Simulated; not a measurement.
# Calculated records

```
! title: A hypothetical structure for Rb2Na
! method: DFT, PBE, plane-wave PAW, files of the set soft_1, scalar-relativistic, no spin, cell and ions relaxed at zero pressure; PAW set soft_1 (and 1 further level or step)
! program: unnamed code
! settings of one run: cutoff 420 eV, 7×7×3 k-mesh, Fermi-Dirac occupations, smearing width 0.05 eV, PAW set soft 1
! cost: 2 runs, 47 s in all on 4 threads of Arm Neoverse V2, shared host (the runs of this entry)
! notes: Bands cross the Fermi level, so it is a metal or semimetal at this level. The electron count is odd, which forces that without spin polarisation or a larger cell.
! space group, relaxed: C2/m
! conventional cell: a = 6.686, b = 6.701, c = 10.157 Å; α = 90.0°, β = 109.0°, γ = 90.0°
! volume per atom: 71.72 Å³ (guess 70.44)
CELL_PARAMETERS angstrom
3.33845 -3.35058 -0.17227
3.33845 3.35058 -0.17227
-2.80403 0.00000 9.76182
ATOMIC_POSITIONS crystal
Rb 0.64551 0.64551 0.29198
Rb 0.35449 0.35449 0.70802
Na 0.00000 0.00000 0.00000
```

[Logs are printed without paths, hosts, clocks, repeated set-up lines and the standing remarks that a program may print on its own settings, such as how far it seeks lower states.]

[Hosts, paths, dates, database ids (printed as entryN), source tags and the programs' standing remarks are cut or masked in the printed files.]
